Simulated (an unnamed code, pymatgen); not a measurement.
## Powder indexing, worked

Radiation: Co Kα (mean) X-rays, λ = 1.79026 Å. One phase. It contains Sn, In, Ag and Mn.

The pattern is calculated, not measured: kinematic powder X-ray diffraction, neutral independent atoms without anomalous dispersion, Lorentz-polarisation factor of an unpolarised beam without monochromator (pymatgen; isotropic B of 0.23 Å² (Sn), 0.24 Å² (In), 0.29 Å² (Ag) and 0.3 Å² (Mn)). The library's third form-factor coefficient of Sn was corrected from 2.118 to 2.78. Listed are lines of intensity 0.1 or more between 0° and 50°.

2θ in degrees (relative intensity): 9.661 (11), 19.392 (8.2), 25.115 (2.2), 29.267 (0.3), 30.355 (1.2), 34.871 (14), 37.628 (16), 38.932 (6.8), 39.370 (20), 41.038 (3.3), 42.261 (100), 45.010 (24), 45.770 (0.4), 46.155 (61), 47.267 (45), 48.364 (0.6)

Find the lattice, the cell and the symmetry.

The lines index on orthorhombic axes, where 1/d² = h²/a² + k²/b² + l²/c². Least squares over the listed lines gives 1/a² = 0.103195, 1/b² = 0.050143 and 1/c² = 0.008851 Å⁻².

| 2θ (°) | 1/d² obs | hkl | 1/d² calc |
| --- | --- | --- | --- |
| 9.661 | 0.00885 | 001 | 0.00885 |
| 19.392 | 0.03540 | 002 | 0.03540 |
| 25.115 | 0.05900 | 011 | 0.05899 |
| 29.267 | 0.07966 | 003 | 0.07966 |
| 30.355 | 0.08555 | 012 | 0.08555 |
| 34.871 | 0.11205 | 101 | 0.11205 |
| 37.628 | 0.12980 | 013 | 0.12980 |
| 38.932 | 0.13860 | 102 | 0.13860 |
| 39.370 | 0.14161 | 004 | 0.14161 |
| 41.038 | 0.15334 | 110 | 0.15334 |
| 42.261 | 0.16219 | 111 | 0.16219 |
| 45.010 | 0.18285 | 103 | 0.18285 |
| 45.770 | 0.18874 | 112 | 0.18874 |
| 46.155 | 0.19175 | 014 | 0.19175 |
| 47.267 | 0.20057 | 020 | 0.20057 |
| 48.364 | 0.20942 | 021 | 0.20942 |

Cell: a = 3.1129 Å, b = 4.4657 Å, c = 10.6295 Å; volume 147.8 Å³. The axes may be named in another order, which changes the symbols below.

In the true structure no condition holds for general hkl: the lattice is primitive. The space group sets no further condition on zones or rows. Absences alone leave P222, P2mm, Pm2m, Pmm2 and Pmmm; intensities must choose among them. The listed lines don't settle it: they also obey conditions that the true group lacks (for one, hk0: h+k=2n), since the lines that break them are weak, overlapped or out of range. Groups such as P2_1mn, Pm2_1n, Pmmn, P2_12_12, P2_122 and P22_12, each with conditions of its own, can't be excluded from this list.

The lines alone don't give the cell's content. In the model, 1 formula unit of Mn2InAg4Sn fills the cell, 18.5 Å³ a site, density 8.71 g/cm³.

The pattern was computed from this structure, Mn2InAg4Sn, Pmm2 (no. 25):

```csv
site,atom,x,y,z
1d,Sn,1/2,1/2,0.3440
1a,In,0,0,0.1527
1c,Ag,1/2,0,0.9077
1a,Ag,0,0,0.4369
1b,Ag,0,1/2,0.5946
1d,Ag,1/2,1/2,0.0644
1c,Mn,1/2,0,0.6626
1b,Mn,0,1/2,0.8393
```

The structure is made up (other elements in a known structure type) and was relaxed with DFT (PBEsol) in that symmetry; it need not be stable.

What the underlying runs cost (Mn2InAg4Sn), all on 4 threads of Arm Neoverse V1, shared host:

| program | run | level | atoms | k-mesh | cutoff | wall time |
| --- | --- | --- | --- | --- | --- | --- |
| pymatgen | X-ray powder pattern | – | – | – | – | 1.4 s |
| unnamed code | cell relaxation | PBEsol, spin-polarised | 8 | 7×7×3 | 420 eV | 7.8 min |

[Logs are printed without paths, hosts, clocks, repeated set-up lines and the standing remarks that a program may print on its own settings, such as how far it seeks lower states.]

[A formula made up here can match a known compound.]
